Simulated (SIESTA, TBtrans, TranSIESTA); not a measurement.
# Rh chain with one bond drawn out by 2.0 Å: electron transport, part 2 of 4

Wanted: T(E) and the current-voltage curve of Rh chain with one bond drawn out by 2.0 Å. The current runs along the third cell vector; the first and last atoms are layers of the leads.

SIESTA 5.4.2, TranSIESTA 5.4.2 and TBtrans 5.4.2; PBE, numerical atomic orbitals (SZP), PseudoDojo norm-conserving files converted to PSML; Green functions with half-infinite leads (the session's first sound run).

So far. Step 2 (One principal layer of the lead): SIESTA lists orbital radii in bohr. The longest on the lead's atoms, 7.30 bohr, is 3.86 Å, so two such orbitals overlap up to 7.72 Å; the nearest atoms of layers two apart are 11.50 Å apart. The projectors of the pseudopotentials let the Hamiltonian reach a little farther than the overlap. Step 3 (Self-consistent junction, 0 V, case first run): The open region is not held to a fixed charge; it ends 0.024 electron under neutrality, which is small.

### 4. T(E) at 0 V, case first run

This step: PBE, numerical atomic orbitals (SZP), PseudoDojo norm-conserving files converted to PSML; open system by non-equilibrium Green functions (TBtrans 5.4.2).

With the Hamiltonian fixed, the transmission follows on an energy grid along the real axis; no further self-consistency is needed.

TBT.fdf

```
TS.Voltage 0 eV
%block TBT.k
  1 0 0 0.0
  0 1 0 0.0
  0 0 1 0.0
%endblock TBT.k
%block TBT.Contour.line
  from -2.0125 eV to 2.0125 eV
  delta 0.025 eV
  method mid-rule
%endblock TBT.Contour.line
TBT.T.Bulk true
TBT.DOS.Gf true
TBT.T.Eig 3
TBT.Elecs.Eta 0.0001 eV
TBT.DOS.A true
TBT.Current.Orb true
%include DEV.fdf
```

Run with:

```console
> OMP_NUM_THREADS=1 mpirun -n 4 tbtrans TBT.fdf > main.tbt0.out
```

Log:

```text
[set-up: chosen lines alone; mixer, timer, moment and ruler lines and repeats of a warning are left out throughout]
                           *  WELCOME TO TBtrans  *
reinit: Reading from file TBT.fdf
reinit: System Label: DEV
tbt: Number of transport k-points = 1
tbt: Electronic temperature (reference)             =  300.0000 K
tbt: No applied bias
tbt:           >> Electrodes <<
tbt: >> Left
tbt:   Chemical shift                               =    0.000000 eV
tbt:   Electronic temperature                       =  300.000000 K
tbt:   Electrode self-energy imaginary Eta          =  0.1000E-03 eV
tbt: >> Right
tbt:   Chemical shift                               =    0.000000 eV
tbt:   Electronic temperature                       =  300.000000 K
tbt:   Electrode self-energy imaginary Eta          =  0.1000E-03 eV
ts:              >> TBtrans contour <<
 Left principal cell is perfect!
 Right principal cell is perfect!
Region (4): [A]-device
  [ 5 -- 8 ]
  [ 1 -- 4 ]
  [ 5 -- 7 ]
  [ 9 -- 12 ]
  [ 6 -- 8 ]
Region (3): [TRI] device region
tbt: [memory] sum of electrode and sparse: 503.172 kB
tbt: Estimated file size of DEV.TBT.nc: 1.229 MB
[...]
Currents (ensure entire Fermi function window):
Left -> Right, V [V] / I [A]:  0.00000     V /  0.00000     A
Left -> Right, V [V] / P [W]:  0.00000     V /  0.00000     W
```

It took 1.9 s on 4 MPI ranks of Arm Neoverse N1, shared host; peak memory 0.18 GiB.

This step gave:

| Property | Result |
| --- | --- |
| transmission at the Fermi level | 0.4045 |
| open channels of the lead | 5.990 |
| conductance | 0.4045 G₀ |
| thermopower | -4.494 μV/K |

One spin. The transmission by energy, zero at the Fermi level:

```tsv
energy (eV)	transmission
-2.000	0.0166
-1.800	0.0195
-1.600	0.0233
-1.400	0.0289
-1.200	0.0543
-1.000	0.181
-0.800	0.224
-0.600	0.265
-0.400	0.309
-0.200	0.355
0.000	0.405
0.200	0.454
0.400	0.503
0.600	0.547
0.800	0.588
1.000	0.622
1.200	0.655
1.400	0.696
1.600	0.737
1.800	0.776
2.000	0.815
```

Mulliken DOS an atom, one spin over height of the atomic layer and energy from the Fermi level.

Values in states/eV, 22 rows by 4 columns, each cell a mean:
```
0.07 0.15 0.15 0.07
0.08 0.15 0.15 0.08
0.08 0.15 0.15 0.08
0.08 0.15 0.15 0.08
0.12 0.18 0.18 0.12
0.44 0.39 0.39 0.44
0.93 0.65 0.65 0.93
1.13 0.88 0.88 1.13
1.11 1.04 1.04 1.11
0.98 1.17 1.17 0.98
1.52 1.95 1.95 1.52
3.08 6.96 6.96 3.08
0.67 3.17 3.17 0.67
1.31 2.25 2.25 1.31
2.41 1.90 1.90 2.41
4.10 1.74 1.74 4.10
2.03 1.20 1.20 2.03
0.34 0.78 0.78 0.34
0.09 0.64 0.64 0.09
0.12 0.60 0.60 0.12
0.18 0.56 0.56 0.18
0.25 0.52 0.52 0.25
```
Columns: height of the atomic layer (Å) from 10.3 to 19.2 (not evenly spaced); rows upwards: energy from the Fermi level (eV) from -2 to 2.

One spin. The open channels of the lead by energy, zero at the Fermi level:

```tsv
energy (eV)	open channels of the lead
-2.000	3.00
-1.900	3.00
-1.800	3.00
-1.700	3.00
-1.600	3.00
-1.500	3.00
-1.400	3.00
-1.300	3.00
-1.200	3.26
-1.100	4.00
-1.000	4.00
-0.900	5.99
-0.800	5.99
-0.700	5.99
-0.600	6.00
-0.500	6.00
-0.400	6.00
-0.300	6.00
-0.200	5.99
-0.100	5.99
0.000	5.99
0.100	4.00
0.200	4.00
0.300	4.00
0.400	4.00
0.500	4.00
0.600	4.00
0.700	4.00
0.800	4.00
0.900	4.00
1.000	3.00
1.100	3.00
1.200	1.000
1.300	1.000
1.400	1.000
1.500	1.000
1.600	1.000
1.700	1.000
1.800	1.000
1.900	1.000
2.000	1.000
```

One spin; device region. Density of states, device against energy, zero at the Fermi level; read off at these points:

energy (eV), density of states, device (states/eV) and a bar:
```
    -2.00        1.6 #
    -1.90        1.5 #
    -1.80        1.5 #
    -1.70        1.5 #
    -1.60        1.4 #
    -1.50        1.4 #
    -1.40        1.4 #
    -1.30        1.5 #
    -1.20        1.7 #
    -1.10        3.5 ###
    -1.00        3.6 ###
    -0.95       13.9 #############
    -0.90       13.2 #############
    -0.80       11.0 ###########
    -0.70        9.3 #########
    -0.60        8.1 ########
    -0.50        7.3 #######
    -0.40        6.8 ######
    -0.30        7.1 #######
    -0.20        9.1 #########
    -0.10       17.0 #################
    -0.02       30.5 ##############################
     0.00       29.8 #############################
     0.10        4.1 ####
     0.20        4.2 ####
     0.30        4.3 ####
     0.40        4.4 ####
     0.50        4.3 ####
     0.60        4.1 ####
     0.70        3.8 ###
     0.80        3.4 ###
     0.90        2.7 ##
     1.00        1.7 #
     1.10        1.2 #
     1.20        0.5 
     1.30        0.5 
     1.40        0.5 
     1.50        0.5 
     1.60        0.5 
     1.70        0.5 
     1.80        0.5 
     1.90        0.4 
     2.00        0.4
```

The eigenchannel transmission by energy, zero at the Fermi level:

```tsv
energy (eV)	channel 1	channel 2 = channel 3
-2.000	0.0166	9.3e-8
-1.800	0.0195	1.3e-5
-1.600	0.0232	5.9e-5
-1.400	0.0286	1.6e-4
-1.200	0.0536	3.6e-4
-1.000	0.180	7.0e-4
-0.800	0.221	0.00126
-0.600	0.261	0.00210
-0.400	0.302	0.00328
-0.200	0.345	0.00474
0.000	0.391	0.00636
0.200	0.437	0.00786
0.400	0.483	0.00885
0.600	0.528	0.00894
0.800	0.572	0.00763
1.000	0.613	0.00425
1.200	0.655	3.2e-10
1.400	0.696	1.8e-11
1.600	0.737	6.0e-12
1.800	0.776	3.6e-12
2.000	0.815	3.3e-12
```

The conductance is 0.405 G0. By hand: With G0 = 2e²/h = 77.48 µS, G = 0.405 × 77.48 µS = 31.3 µS, a resistance of 31.9 kΩ.

### 5. Self-consistent junction under bias, bias 0.25 V

This step: PBE, numerical atomic orbitals (SZP), PseudoDojo norm-conserving files converted to PSML; open system by non-equilibrium Green functions (TranSIESTA 5.4.2).

The lower lead's level is set to +0.125 eV and the upper one's to -0.125 eV. The run starts from the density of the voltage before, since a large jump in bias often fails to converge.

DEV.fdf

```
SystemLabel DEV
NumberOfAtoms 12
NumberOfSpecies 1
%block ChemicalSpeciesLabel
  1 45 Rh
%endblock ChemicalSpeciesLabel
LatticeConstant 1.0 Ang
%block LatticeVectors
  9.000000 0.000000 0.000000
  0.000000 9.000000 0.000000
  0.000000 0.000000 29.600000
%endblock LatticeVectors
AtomicCoordinatesFormat Ang
%block AtomicCoordinatesAndAtomicSpecies
  4.500000 4.500000 1.150000 1
  4.500000 4.500000 3.450000 1
  4.500000 4.500000 5.750000 1
  4.500000 4.500000 8.050000 1
  4.500000 4.500000 10.350000 1
  4.500000 4.500000 12.650000 1
  4.500000 4.500000 16.950000 1
  4.500000 4.500000 19.250000 1
  4.500000 4.500000 21.550000 1
  4.500000 4.500000 23.850000 1
  4.500000 4.500000 26.150000 1
  4.500000 4.500000 28.450000 1
%endblock AtomicCoordinatesAndAtomicSpecies
XC.Functional GGA
XC.Authors PBE
PAO.BasisSize SZP
PAO.EnergyShift 0.01 Ry
PAO.SplitNorm 0.15
Mesh.Cutoff 300 Ry
ElectronicTemperature 300 K
Spin non-polarized
MaxSCFIterations 120
SCF.MustConverge true
SCF.DM.Tolerance 0.002
SCF.H.Tolerance 0.03 eV
TS.SCF.DM.Tolerance 0.0001
TS.SCF.H.Tolerance 3.675e-04 Ry
SCF.Mixer.Method Pulay
SCF.Mixer.Weight 0.1
SCF.Mixer.History 4
WriteMullikenPop 1
%block kgrid.MonkhorstPack
  1 0 0 0.0
  0 1 0 0.0
  0 0 6 0.0
%endblock kgrid.MonkhorstPack
%block TS.Elecs
  Left
  Right
%endblock TS.Elecs
%block TS.Elec.Left
  HS ELEC.TSHS
  DM-init bulk
  chemical-potential Left
  semi-inf-direction -A3
  electrode-position 1
  bulk true
  Eta 0.0001 eV
  Out-of-core true
  tbt.Out-of-core false
%endblock TS.Elec.Left
%block TS.Elec.Right
  HS ELEC.TSHS
  DM-init bulk
  chemical-potential Right
  semi-inf-direction +A3
  electrode-position end -1
  bulk true
  Eta 0.0001 eV
  Out-of-core true
  tbt.Out-of-core false
%endblock TS.Elec.Right
%block TS.ChemPots
  Left
  Right
%endblock TS.ChemPots
%block TS.ChemPot.Left
  mu V/2
  contour.eq
    begin
      C-Left
      T-Left
    end
%endblock TS.ChemPot.Left
%block TS.Contour.C-Left
  part circle
  from -100.0 eV + V/2 to -10 kT + V/2
  points 40
  method g-legendre
%endblock TS.Contour.C-Left
%block TS.Contour.T-Left
  part tail
  from prev to inf
  points 10
  method g-fermi
%endblock TS.Contour.T-Left
%block TS.ChemPot.Right
  mu -V/2
  contour.eq
    begin
      C-Right
      T-Right
    end
%endblock TS.ChemPot.Right
%block TS.Contour.C-Right
  part circle
  from -100.0 eV - V/2 to -10 kT - V/2
  points 40
  method g-legendre
%endblock TS.Contour.C-Right
%block TS.Contour.T-Right
  part tail
  from prev to inf
  points 10
  method g-fermi
%endblock TS.Contour.T-Right
TS.Elecs.Neglect.Principal true
TS.Contours.Eq.Pole 2.5 eV
%block TS.Contours.nEq
  neq
%endblock TS.Contours.nEq
%block TS.Contour.nEq.neq
  part line
  from -|V|/2 - 5 kT to |V|/2 + 5 kT
  delta 0.02 eV
  method mid-rule
%endblock TS.Contour.nEq.neq
SaveElectrostaticPotential true
DM.UseSaveDM true
SolutionMethod transiesta
TS.Voltage 0.25 eV
TS.SCF.dQ.Converge false
TS.Contours.nEq.Eta 0.005 eV
```

Run with:

```console
> OMP_NUM_THREADS=1 mpirun -n 4 siesta DEV.fdf > main.scf0.25.out
```

Log:

```text
[set-up: chosen lines alone; mixer, timer, moment and ruler lines and repeats of a warning are left out throughout]
                           *  WELCOME TO SIESTA  *
reinit: Reading from file DEV.fdf
reinit: System Label: DEV
Semicore shell(s) with  8 electrons included in the valence for Rh
# WARNING: This information might be incomplete!
siesta: System type = chain
initatomlists: Number of atoms, orbitals, and projectors:     12   156   216
redata: Spin configuration                          = none
redata: Mesh Cutoff                                 =   300.0000 Ry
redata: Max. number of SCF Iter                     =      120
Total number of electrons:   204.000000
siesta: k-grid: Number of k-points = 4
ts: Voltage                                         =    0.2500 Volts
ts: Electronic temperature                          =  300.000000 K
ts: Solution method                                 =    BTD
ts:           >> Electrodes <<
ts: >> Left
ts:   Semi-infinite direction for electrode         = negative wrt. E3
ts:   Chemical shift                                =    0.125000 eV
ts:   Electronic temperature                        =  300.000000 K
ts:   Bulk H, S in electrode region                 =    T
ts: >> Right
ts:   Semi-infinite direction for electrode         = positive wrt. E3
ts:   Chemical shift                                =   -0.125000 eV
ts:   Electronic temperature                        =  300.000000 K
ts:   Bulk H, S in electrode region                 =    T
ts:            >> Residual contour <<
ts:    Number of poles                              =   16
ts:    Number of poles                              =   16
ts:          >> Equilibrium contour <<
ts:         >> non-Equilibrium contour <<
 Left principal cell is perfect!
 Right principal cell is perfect!
Attempting to read DM, EDM from TSDE file... Succeeded...
                     *  WELCOME TO TRANSIESTA  *
InitMesh: MESH = 96 x 96 x 320 = 2949120
InitMesh: Mesh cutoff (required, used) =   300.000   314.456 Ry
[...]
transiesta: Charge distribution, target =    204.00000
Total charge                  [Q]  :    203.97625
Device                        [D]  :     67.13620
Left                          [E1] :    67.24546
Left                 / device [C1] :     0.79730
Right                         [E2] :    67.24546
Right                / device [C2] :     0.79730
Other                         [O]  :      0.75454
Excess charge                [dQ]  : -2.37455E-02
ts-q:         D        E1        C1        E2        C2         dQ
ts-q:    65.777    67.245     0.795    67.245     0.785 -0.140E+01
[...]
iscf     Eharris(eV)        E_KS(eV)     FreeEng(eV)     dDmax    Ef(eV) dHmax(eV)
ts-scf:    1   -48192.202513   -48277.652956   -48277.652956  0.723016 -4.281704 36.867257
ts-q:    66.006    67.245     0.612    67.245     0.647 -0.149E+01
ts-scf:    2   -47125.807966   -47977.433639   -47977.433639  1.560786 -4.281704 80.688418
ts-q:    75.817    67.245     0.713    67.245     0.679  0.845E+01
ts-scf:    3   -47682.070029   -48194.280859   -48194.280859  1.590466 -4.281704 76.798854
ts-q:    71.240    67.245     0.800    67.245     0.729  0.401E+01
ts-scf:    4   -48372.242208   -48286.190788   -48286.190788  0.447814 -4.281704 51.071933
ts-q:    64.272    67.245     0.783    67.245     0.787 -0.291E+01
ts-scf:    5   -47925.480036   -48212.071980   -48212.071980  1.507776 -4.281704 68.696561
ts-q:    47.470    67.245     0.692    67.245     0.124 -0.205E+02
ts-scf:    6   -44440.688641   -47187.365564   -47187.365564  1.985405 -4.281704205.120614
ts-q:    71.475    67.245     0.788    67.245     0.788  0.430E+01
ts-scf:    7   -47632.144085   -48292.539471   -48292.539471  1.998502 -4.281704 45.555034
ts-q:    69.221    67.245     0.792    67.245     0.824  0.208E+01
ts-scf:    8   -48344.666227   -48319.804665   -48319.804665  0.270015 -4.281704 21.630211
ts-q:    66.421    67.245     0.796    67.245     0.824 -0.714E+00
ts-scf:    9   -48285.771149   -48316.623630   -48316.623630  0.304721 -4.281704 11.155674
ts-q:    69.471    67.245     0.791    67.245     0.817  0.233E+01
ts-scf:   10   -48271.133146   -48316.360776   -48316.360776  0.307545 -4.281704 27.609550
ts-q:    63.665    67.245     0.801    67.245     0.820 -0.347E+01
ts-scf:   11   -48080.008550   -48270.937684   -48270.937684  0.753166 -4.281704 37.636910
ts-q:    68.043    67.245     0.796    67.245     0.810  0.894E+00
[... further lines left out ...]
ts-q:    67.137    67.245     0.795    67.245     0.799 -0.230E-01
ts-scf:   47   -48320.936788   -48320.930992   -48320.930992  0.000594 -4.281704  0.009260
ts-q:    67.137    67.245     0.795    67.245     0.799 -0.238E-01
ts-scf:   48   -48320.927741   -48320.929440   -48320.929440  0.000228 -4.281704  0.005305
ts-q:    67.135    67.245     0.795    67.245     0.799 -0.254E-01
ts-scf:   49   -48320.924419   -48320.927078   -48320.927078  0.000435 -4.281704  0.025929
ts-q:    67.136    67.245     0.795    67.245     0.799 -0.240E-01
ts-scf:   50   -48320.935406   -48320.931135   -48320.931135  0.000359 -4.281704  0.004350
ts-q:    67.137    67.245     0.795    67.245     0.799 -0.236E-01
ts-scf:   51   -48320.931108   -48320.931084   -48320.931084  0.000114 -4.281704  0.004602
ts-q:    67.137    67.245     0.795    67.245     0.799 -0.230E-01
ts-scf:   52   -48320.937247   -48320.934090   -48320.934090  0.000384 -4.281704  0.017806
ts-q:    67.137    67.245     0.795    67.245     0.799 -0.232E-01
ts-scf:   53   -48320.931177   -48320.932676   -48320.932676  0.000225 -4.281704  0.008785
ts-q:    67.137    67.245     0.795    67.245     0.799 -0.239E-01
ts-scf:   54   -48320.927980   -48320.930393   -48320.930393  0.000181 -4.281704  0.002242
ts-q:    67.136    67.245     0.795    67.245     0.799 -0.241E-01
ts-scf:   55   -48320.927861   -48320.929139   -48320.929139  0.000227 -4.281704  0.010495
ts-q:    67.137    67.245     0.795    67.245     0.799 -0.239E-01
ts-scf:   56   -48320.931234   -48320.930179   -48320.930179  0.000173 -4.281704  0.004001
ts-q:    67.137    67.245     0.795    67.245     0.799 -0.235E-01
ts-scf:   57   -48320.931690   -48320.930906   -48320.930906  0.000103 -4.281704  0.002736
ts-q:    67.137    67.245     0.795    67.245     0.799 -0.238E-01
ts-scf:   58   -48320.928652   -48320.929801   -48320.929801  0.000062 -4.281704  0.001479
SCF Convergence by DM+H criterion
max |DM_out - DM_in|         :     0.0000616239
max |H_out - H_in|      (eV) :     0.0014790868
     Q(TS) - Q(dev)          :    -0.0237930349
SCF cycle converged after 58 iterations
[...]
siesta: E_KS(eV) =           -38231.7591
[...]
Max    1.319982    constrained
[...]
Max    1.113084    constrained
[...]
transiesta: Charge distribution, target =    204.00000
Total charge                  [Q]  :    203.97621
Device                        [D]  :     67.13662
Left                          [E1] :    67.24546
Left                 / device [C1] :     0.79481
Right                         [E2] :    67.24546
Right                / device [C2] :     0.79932
Other                         [O]  :      0.75454
Excess charge                [dQ]  : -2.37930E-02
[...]
siesta: Final energy (eV):
siesta:  Band Struct. =   -6168.383549
siesta:       Kinetic =   12855.974342
siesta:       Hartree =   29895.209265
siesta:         Edftu =       0.000000
siesta:       Eso     =       0.000000
siesta:    Ext. field =       0.000000
siesta:         Exch. =   -5817.118909
siesta:         Corr. =    -351.372080
siesta:     Bulk bias =       0.000000
siesta:   Exch.-corr. =   -6168.490989
siesta:  Ion-electron =  -73709.049310
siesta:       Ion-ion =   -1105.402376
siesta:       Ekinion =       0.000000
siesta: D3 dispersion =       0.000000
siesta:         Total =  -38231.759069
ts:         E-dN  =       0.088665
ts:     Band Stru =   -2049.944527
ts:       Kinetic =    4294.228814
ts:      Ion-elec =  -75236.474515
ts:         Total =  -48320.929801
siesta:         Fermi =      -4.281704
siesta: Atomic forces (eV/Ang):
siesta:      1    0.000000    0.000000   -0.068208
siesta:      2   -0.000000    0.000000    0.024901
siesta:      3    0.000000   -0.000000    0.055428
siesta:      4   -0.000000   -0.000000    1.319982
siesta:      5   -0.000000    0.000000   -0.365707
siesta:      6    0.000000    0.000000   -1.113084
siesta:      7   -0.000000    0.000000    1.092588
siesta:      8    0.000000   -0.000000    0.266835
siesta:      9    0.000000    0.000000   -1.165174
siesta:     10    0.000000   -0.000000    0.007305
siesta:     11    0.000000    0.000000   -0.020890
siesta:     12   -0.000000   -0.000000   -0.089898
siesta: ----------------------------------------
siesta:    Tot    0.000000    0.000000   -0.055922
[...]
WARNING: BASIS_ENTHALPY and BASIS_HARRIS_ENTHALPY files are deprecated. They will be removed in future releases.
[...]
Mulliken Atomic Populations:
Atom #   charge [q] valence [e]  Species
     1    -0.000000   17.000000  Rh
     2    -0.000003   17.000003  Rh
     3    -0.001255   17.001255  Rh
     4    -0.018877   17.018877  Rh
     5    -0.111683   17.111683  Rh
     6     0.130075   16.869925  Rh
     7     0.150464   16.849536  Rh
     8    -0.102543   17.102543  Rh
     9    -0.021880   17.021880  Rh
    10    -0.000506   17.000506  Rh
    11    -0.000001   17.000001  Rh
    12     0.000000   17.000000  Rh
--------------------
 Total     0.023793
[...]
dhscf: Vacuum level (max, mean) =    0.207960   -0.073434 eV
[...]
Job completed
Job completed
```

Elapsed: 66 s, on 4 MPI ranks; peak memory 1 GiB.

This step gave:

| Property | Result |
| --- | --- |
| excess charge of the open region | -0.0238 e |

Electrostatic, mean over the points within 1.5 Å of the atoms' projections. The potential energy less that at 0 V, bias 0.25 V by z:

```tsv
z (Å)	potential energy less that at 0 V, bias 0.25 V (eV)
0	0.125
1	0.122
2	0.118
3	0.115
4	0.112
5	0.110
6	0.109
7	0.110
8	0.113
9	0.109
10	0.109
11	0.0929
12	0.111
13	0.121
14	0.0624
15	-0.0173
16	-0.0909
17	-0.127
18	-0.0965
19	-0.103
20	-0.108
21	-0.114
22	-0.114
23	-0.111
24	-0.110
25	-0.112
26	-0.114
27	-0.117
28	-0.120
29	-0.124
```

The open region is not held to a fixed charge; it ends 0.024 electron under neutrality, which is small.

(Continued in part 3 of 4.)

[Logs are printed without paths, hosts, clocks, repeated set-up lines and the standing remarks that a program may print on its own settings, such as how far it seeks lower states.]

[Hosts, paths, dates, database ids (printed as entryN), source tags and the programs' standing remarks are cut or masked in the printed files.]

[The hand estimate by Mott's formula is printed only where it lies within 25 % of the full integral.]
